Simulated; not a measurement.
# Functionals and the couplings of NbRu (Pm-3m)

Do a meta-GGA, a Hubbard U or exact exchange strengthen the electron–phonon matrix elements of NbRu (Pm-3m)? The first relaxation steps of the session are not shown, so no cell shown is the starting entry, unless a step says so.

Calculated with an electronic-structure code; DFT PBEsol, scalar-relativistic, plane waves, PAW, in the first sound run; inputs show where later runs differ.

## (1) The cell after earlier relaxation steps

Symmetry: Pm-3m, No. 221, cubic system. Conventional cell: a = 3.142 Å, b = 3.142 Å, c = 3.142 Å, α = 90.00°, β = 90.00°, γ = 90.00°. Nearest to Nb lie 8 Ru at 2.72 Å. Ru has 8 Nb at 2.72 Å nearest. Farther neighbours are not listed.

Structure file:

```cif
data_structure
_symmetry_space_group_name_H-M 'Pm-3m'
_symmetry_Int_Tables_number 221
_cell_length_a 3.1423
_cell_length_b 3.1423
_cell_length_c 3.1423
_cell_angle_alpha 90.000
_cell_angle_beta 90.000
_cell_angle_gamma 90.000
_cell_volume 31.03
loop_
_atom_site_label
_atom_site_type_symbol
_atom_site_symmetry_multiplicity
_atom_site_Wyckoff_symbol
_atom_site_fract_x
_atom_site_fract_y
_atom_site_fract_z
_atom_site_occupancy
Nb1 Nb 1 a 0.00000 0.00000 0.00000 1
Ru1 Ru 1 b 0.50000 0.50000 0.50000 1
```

## (2) Relaxing cell and atoms

Lattice constant and positions set the bands and the force constants, so the cell is relaxed first. Earlier relaxation steps are not shown.

input.yaml reads:

```yaml
crystal:
  lattice:
    - [3.1422975648, 0.0, 0.0]
    - [0.0, 3.1422975648, 0.0]
    - [0.0, 0.0, 3.1422975648]
  atoms:
    - { symbol: Nb, position: [0.0, 0.0, 0.0] }
    - { symbol: Ru, position: [0.5, 0.5, 0.5] }
kpoints:
  mp_grid: { grid: [10, 10, 10] }
hamiltonian:
  xc: pbesol
scf:
  occupations: { method: gaussian, width: 0.1 }
output:
  forces: true
  stress: true
  eigenvalues: true
relax:
  adjacent_minimum: "off"
  f_tol: 0.005
  max_steps: 80
  cell: { stress_tol: 0.05 }
```

The run is started by

```bash
$ dft run input.yaml --threads 8 --pin off --max-ram 20480MiB --backend cpu --events-out ev --progress --plain --runs-dir out
```

Numbers of over 12 decimals in the logs are rounded to 6 here.

What it wrote:

```text
[the first part of the log is left out]
  E_xc         = -364.769115
  E_vxc        = -452.226343  (∫ρ·V_xc dr)
  E_paw        = -6417.360666  (= ΣΔE_a)
  E_vpaw       = -331.742243  (= ΣTr[D̂ρ^β])
  E_aug_tail   = -0.000187  (compensation charges beyond the density's cutoff)
  E_ewald      = -3530.026439
  E_core_change = 0.442005  (= ΣΔE_core)
  E_smearing   = -0.018203  (= −TS)
  E_closure    = -0.000000  (closes the sum)
  Σ components = -10312.253931   (vs F -10312.253931, Δ=0.00e0)
--- Forces (eV/Å), atoms counted from 1 ---
  atom   1  Nb    -0.00000000     0.00000000     0.00000000
  atom   2  Ru    -0.00000000    -0.00000000    -0.00000000
  max |Σ_I F_I| component: 1.70e-29 eV/Å
--- Stress (GPa, compression-positive) ---
       -0.002580      -0.000000      -0.000000
       -0.000000      -0.002580      -0.000000
       -0.000000      -0.000000      -0.002580
  P = ⅓ Tr σ = -0.0026 GPa (-0.026 kbar)
--- Band table (eV; the first three rows and the last of 56) ---
  k-point 0: bands = ["-51.6788", "-34.0284", "-21.6768", "-21.6768", "-21.6768", "-9.9267", "-9.9267", "-9.9267", "13.6524", "15.4134", "15.4134", "19.0118", "19.0118", "19.0118", "22.2588", "22.2588", "24.9846", "24.9846", "24.9846"]
  k-point 1: bands = ["-51.6780", "-34.0257", "-21.6862", "-21.6751", "-21.6751", "-9.9717", "-9.9263", "-9.9263", "13.8737", "15.5235", "15.5958", "18.9963", "18.9963", "19.0863", "22.0048", "22.3518", "24.3967", "24.3967", "24.8316"]
  k-point 2: bands = ["-51.6758", "-34.0187", "-21.7110", "-21.6707", "-21.6707", "-10.0880", "-9.9251", "-9.9251", "14.4992", "15.8480", "16.0876", "18.9728", "18.9728", "19.2984", "21.3234", "22.5907", "23.2668", "23.2668", "24.4203"]
  k-point 55: bands = ["-51.6539", "-33.9225", "-21.7678", "-21.7678", "-21.7678", "-10.2939", "-10.2939", "-10.2939", "17.8519", "17.8519", "17.8519", "18.3960", "18.3960", "18.3960", "21.2228", "21.2228", "24.9365", "24.9365", "28.6306"]
--- Relaxed structure (3 steps of the walk, 2 accepted, 1 SCFs on fresh bases) ---
  F+E_penalty+E_count = -10312.25393077 eV   max|allowed force component| = 9.368e-30 eV/Å   (the final SCF, on the basis selected at the relaxed cell)
  cell:  # Å, volume = 30.9552 Å³
    - [3.139868, 0, 0.0]
    - [0, 3.139868, 0.0]
    - [0, 0.0, 3.139868]
  atoms:
    - { symbol: Nb, position: [0, 0, 0.0] }
    - { symbol: Ru, position: [0.5, 0.5, 0.5] }
```

Elapsed: 1.4 s, on 8 threads of Arm Neoverse V2, shared host; peak memory 0.36 GiB.

Little changed from the start: no atom moved by 0.005 Å and no cell edge by 0.1 %.

Numbers from this step:

| Item | Value |
| --- | --- |
| pressure | -0.002580 GPa |
| volume per atom | 15.48 Å³/atom |
| metallic on mesh | yes |
| gap on the k-mesh | 0 eV |

The largest force is now zero by symmetry and the largest stress component 0.0026 GPa, small enough for phonons.

## (3) Couplings at the supercell's wavevectors: Gaussian smearing of 0.3 eV

Displaced supercells give the couplings at their own wavevectors under any functional, without linear response.

input.yaml reads:

```yaml
crystal:
  lattice:
    - [3.1398677064, 0.0, 0.0]
    - [0.0, 3.1398677064, 0.0]
    - [0.0, 0.0, 3.1398677064]
  atoms:
    - { symbol: Nb, position: [0.0, 0.0, 0.0] }
    - { symbol: Ru, position: [0.5, 0.5, 0.5] }
kpoints:
  mp_grid: { grid: [8, 8, 8] }
hamiltonian:
  xc: pbesol
scf:
  occupations: { method: gaussian, width: 0.3 }
output:
  eigenvalues: true
phonons:
  method: fd
  supercell: [2, 2, 2]
  temperatures: { t_max: 1000, t_step: 50 }
  qpath:
    path:
      - [[0.0, 0.0, 0.0], [0.0, 0.5, 0.0], [0.5, 0.5, 0.0], [0.0, 0.0, 0.0], [0.5, 0.5, 0.5], [0.0, 0.5, 0.0]]
      - [[0.5, 0.5, 0.5], [0.5, 0.5, 0.0]]
    npoints: 10
  commensurate_couplings: { mesh: [16, 16, 16] }
```

What it wrote:

```text
[...]
Crystal: 16 atoms, lattice volume = 247.642 Å³
Basis set: ecut = 420 eV, 4945 PW (Γ), exchange–correlation on 90×90×90 points (8 copies of the dense FFT grid, shifted against one another)
Bands: 152, of which v1, the nominal top of the filled ones, is band 116 counted from 1 (115 counted from 0)
Symmetry: 384 space group operations
k-points: 10 of 64
[...]
SCF iter   1: F=—  HF=-82498.465007 eV  |F-HF|=—  |Δ(HF+E_count)|=         —  Δρ=3.28e-8  dr2=4.40e-12  ethr=1.00e-12  ⟨swp⟩=3.0  Hψ=3880  notcnv=0
[...]
SCF iter   2: F=-82498.465007 eV  HF=-82498.465007 eV  |F-HF|=1.46e-11  |Δ(HF+E_count)|=    0.00e0  Δρ=1.96e-8  dr2=1.65e-12  ethr=1.00e-12  ⟨swp⟩=2.0  Hψ=2715  notcnv=0
SCF 1 converged in 2 iterations: F = -82498.465007 eV  dr2 = 1.65e-12
[...]
Crystal: 2 atoms, lattice volume = 30.955 Å³
Basis set: ecut = 420 eV, 619 PW (Γ), exchange–correlation on 48×48×48 points (8 copies of the dense FFT grid, shifted against one another)
Bands: 19, of which v1, the nominal top of the filled ones, is band 15 counted from 1 (14 counted from 0)
Symmetry: 48 space group operations
k-points: 35 of 512
[...]
SCF iter   1: F=—  HF=-10312.311724 eV  |F-HF|=—  |Δ(HF+E_count)|=         —  Δρ=8.54e-3  dr2=2.63e-2  ethr=1.77e-3  ⟨swp⟩=5.2  Hψ=2725  notcnv=0
[...]
SCF iter   7: F=-10312.308126 eV  HF=-10312.308126 eV  |F-HF|=2.36e-11  |Δ(HF+E_count)|=  9.09e-11  Δρ=2.48e-7  dr2=2.56e-11  ethr=1.00e-12  ⟨swp⟩=2.9  Hψ=1521  notcnv=0
SCF 2 converged in 7 iterations: F = -10312.308126 eV  dr2 = 2.56e-11
[...]
NSCF: frozen V_eff on 165 k-points
phonons: the bands overlap, so this run is a metal and interpolates without the dipole-dipole term. If the crystal is really an insulator or semiconductor, its LO-TO splitting is missing
Symmetry: 6 space group operations
k-points: 13 of 64 (time reversal used)
iter 1 solved again at ethr=4.54e-8 eV; its pass at ethr=3.10e-3 eV (dr2=1.05e-4 eV) is discarded
[...]
SCF iter   8: F=-82498.464981 eV  HF=-82498.464981 eV  |F-HF|=0.00e0  |Δ(HF+E_count)|=  1.46e-11  Δρ=1.25e-8  dr2=2.73e-13  ethr=1.00e-12  ⟨swp⟩=4.2  Hψ=6766  notcnv=0
SCF 3 converged in 8 iterations: F = -82498.464981 eV  dr2 = 2.73e-13
[...]
Symmetry: 4 space group operations
k-points: 21 of 64 (time reversal used)
[...]
SCF iter   7: F=-82498.465001 eV  HF=-82498.465001 eV  |F-HF|=1.46e-11  |Δ(HF+E_count)|=  1.46e-11  Δρ=2.23e-8  dr2=1.36e-12  ethr=1.00e-12  ⟨swp⟩=4.5  Hψ=11099  notcnv=0
SCF 4 converged in 7 iterations: F = -82498.465001 eV  dr2 = 1.36e-12
[...]
SCF converged after 2 iterations
Free energy (F): -82498.465007 eV
[...]
Internal energy: -82497.389120 eV  (E = F + TS)
E sigma→0 (E₀):  -82497.927063 eV
Entropy (-TS):   -1.075887 eV (-67.243 meV/atom)
Fermi energy:    21.371890 eV
[...]
--- Band table (eV; the first three rows and the last of 10) ---
  k-point 0: bands = [... 112 lower, 21.1242, 21.1242, 21.1242, 21.1483, 21.1483, 21.1483, 21.2318, 21.2318, ... 32 higher]
  k-point 1: bands = [... 112 lower, 21.1646, 21.1646, 21.2194, 21.3900, 21.3900, 21.4202, 21.4308, 21.4308, ... 32 higher]
  k-point 2: bands = [... 112 lower, 20.8831, 20.8831, 21.1898, 21.1898, 21.2712, 21.2712, 21.2712, 21.2712, ... 32 higher]
  k-point 9: bands = [... 112 lower, 22.2910, 22.2910, 22.2910, 22.2910, 22.2910, 22.2910, 22.2910, 22.2910, ... 32 higher]
--- Phonons: 2 displaced members + reference (amplitude 0.0025 Å, Σ member SCF iterations 15) ---
  symmetry images taken by strict's conditions (phonons.symmetry_images: auto; settled by the electron–phonon couplings asked for (phonons.commensurate_couplings))
  ASR residual: 1.509e-4 → 0.000e0 eV/Å²; symmetrization residual: 6.358e-5 eV/Å²
  largest component of a force at the reference: 3.2e-28 eV/Å
  ASR residual per site (eV/Å²): 1.51e-4 6.05e-5
  Γ frequencies (cm⁻¹): 0.00 0.00 0.00 132.76 132.76 132.76
  density of states and harmonic sums: on the 20×20×20 q-mesh, interpolated from the force constants of a 2×2×2 supercell (no non-analytic term)
  largest difference from the sums on the solved wave vectors: F 7.25e-2 eV, S 8.04e-5 and C_V 1.88e-5 eV/K
  zero-point energy: 0.036355 eV/cell   skipped modes (ω ≤ 0): 378, of them read as no rigid motion or as one in doubt: 375 (1.407e0 modes/cell left out, lowest -86.07 cm⁻¹)   left out of the sums: 2.35e-1 of the cell's modes: C_V's classical limit lies that fraction below 3 k_B per atom; for a crystal, a wire or a layer, F and S can be off by more, and a phonons.interpolated_qmesh denser along its periods is the remedy for the sampling
--- Electron–phonon couplings at the supercell's wavevectors ---
  state of the undisplaced supercell: not shown to be the lowest
  width 0.196 eV: 1.5642 states/eV per spin and cell of the deck; 3.4 effective pairs of levels carry the sum of the wavevector with the fewest (too few for a mean over the Fermi surface: type a denser kpoints.mp_grid, or phonons.commensurate_couplings.mesh where the run serves it)
[...]
the sum of the mean-square elements of a wavevector's modes changes by up to 104 % from one width to the next
  largest symmetry spillage (the part of a state that a symmetry operation carries out of the states read, times the state's relative weight): 3.3e-15; largest part of a state at the Fermi level at other wavevectors: 3.0e-15; largest part that the displaced supercells' bands leave out of one (if empty, times its weight): 2.6e-6; largest element of a rigid motion over the largest of one site's: 5.6e-16
--- Electron–phonon couplings at the supercell's wavevectors, on the mesh [16, 16, 16] ---
  state of the deck's cell: not shown to be the lowest (behind its own solve no lower one is searched for)
  the Fermi level of this mesh's own levels, counted from the SCF's: -0.0039 eV
[...]
```

Run time: 18 s. Hardware: 8 threads; peak memory 2 GiB.

This step gave:

* share of imaginary modes in the plain interpolation between solved wavevectors: 0.2373
* highest frequency, solved or plainly interpolated: 220.4 cm⁻¹

At the supercell's wavevectors; few wavevectors, no converged lambda. Couplings at the supercell's wavevectors:

```
channel   q1   q2   q3  star  mode  omega (meV)  lambda, width 0.196 eV  lambda, width 0.393 eV  <D²> (eV/Å)², width 0.196 eV  <D²> (eV/Å)², width 0.393 eV
      1    0    0    0     1     4        16.46                  0.1862                  0.2397                        0.3846                        0.7844
      1    0    0    0     1     5        16.46                  0.1862                  0.2397                        0.3846                        0.7844
      1    0    0    0     1     6        16.46                  0.1862                  0.2397                        0.3846                        0.7844
      1    0    0  0.5     3     1         7.31                   3.185                   2.393                         1.927                         1.884
      1    0    0  0.5     3     2         7.31                   3.185                   2.393                         1.927                         1.884
      1    0    0  0.5     3     3         10.9                   1.136                   1.082                         1.529                         1.894
      1    0    0  0.5     3     4        16.22                 0.07258                 0.08698                        0.1986                        0.3098
      1    0    0  0.5     3     5        16.22                 0.07258                 0.08698                        0.1986                        0.3098
      1    0    0  0.5     3     6        22.31                  0.6378                  0.3983                         3.304                         2.686
      1    0  0.5  0.5     3     1       -10.67                       -                       -                          2.22                         1.912
      1    0  0.5  0.5     3     2       -10.67                       -                       -                          2.22                         1.912
      1    0  0.5  0.5     3     3       -3.459                       -                       -                         1.153                         1.397
      1    0  0.5  0.5     3     4        16.12                 0.03557                 0.06629                       0.09967                        0.2385
      1    0  0.5  0.5     3     5        27.33                 0.06814                 0.05378                        0.5596                         0.567
      1    0  0.5  0.5     3     6        27.33                 0.06814                 0.05378                        0.5596                         0.567
      1  0.5  0.5  0.5     1     1        12.42                   1.081                  0.9786                         2.523                         2.382
      1  0.5  0.5  0.5     1     2        12.42                   1.081                  0.9786                         2.523                         2.382
      1  0.5  0.5  0.5     1     3        12.42                   1.081                  0.9786                         2.523                         2.382
      1  0.5  0.5  0.5     1     4        20.62                  0.1781                  0.2026                         1.054                          1.25
      1  0.5  0.5  0.5     1     5        20.62                  0.1781                  0.2026                         1.054                          1.25
      1  0.5  0.5  0.5     1     6        20.62                  0.1781                  0.2026                         1.054                          1.25
```

At the supercell's wavevectors; few wavevectors, no converged lambda. The same on a denser k mesh:

```
channel   q1   q2   q3  star  mode  omega (meV)  lambda, width 0.196 eV  lambda, width 0.393 eV  <D²> (eV/Å)², width 0.196 eV  <D²> (eV/Å)², width 0.393 eV
      1    0    0    0     1     4        16.46                  0.1399                  0.2506                        0.3188                         0.892
      1    0    0    0     1     5        16.46                  0.1399                  0.2506                        0.3188                         0.892
      1    0    0    0     1     6        16.46                  0.1399                  0.2506                        0.3188                         0.892
      1    0    0  0.5     3     1         7.31                    2.77                   2.275                         1.994                         1.988
      1    0    0  0.5     3     2         7.31                    2.77                   2.275                         1.994                         1.988
      1    0    0  0.5     3     3         10.9                    1.04                   1.013                         1.665                         1.968
      1    0    0  0.5     3     4        16.22                 0.06514                 0.06896                        0.2121                        0.2725
      1    0    0  0.5     3     5        16.22                 0.06514                 0.06896                        0.2121                        0.2725
      1    0    0  0.5     3     6        22.31                  0.5054                  0.3336                         3.116                         2.496
      1    0  0.5  0.5     3     1       -10.67                       -                       -                         2.493                          2.19
      1    0  0.5  0.5     3     2       -10.67                       -                       -                         2.493                          2.19
      1    0  0.5  0.5     3     3       -3.459                       -                       -                        0.8733                         1.386
      1    0  0.5  0.5     3     4        16.12                 0.04483                 0.08167                        0.1392                        0.3078
      1    0  0.5  0.5     3     5        27.33                 0.06571                 0.05297                        0.5982                        0.5851
      1    0  0.5  0.5     3     6        27.33                 0.06571                 0.05297                        0.5982                        0.5851
      1  0.5  0.5  0.5     1     1        12.42                   1.006                  0.8451                         2.335                         2.232
      1  0.5  0.5  0.5     1     2        12.42                   1.006                  0.8451                         2.335                         2.232
      1  0.5  0.5  0.5     1     3        12.42                   1.006                  0.8451                         2.335                         2.232
      1  0.5  0.5  0.5     1     4        20.62                  0.2171                  0.1875                         1.278                         1.255
      1  0.5  0.5  0.5     1     5        20.62                  0.2171                  0.1875                         1.278                         1.255
      1  0.5  0.5  0.5     1     6        20.62                  0.2171                  0.1875                         1.278                         1.255
```

Among the solved wavevectors the lowest mode, translations apart, is -86.1 cm⁻¹, imaginary.

(Continued in part 2 of 2.)

[Logs are printed without paths, hosts, clocks, repeated set-up lines and the standing remarks that a program may print on its own settings, such as how far it seeks lower states.]

[Hosts, paths, dates, database ids (printed as entryN), source tags and the programs' standing remarks are cut or masked in the printed files.]
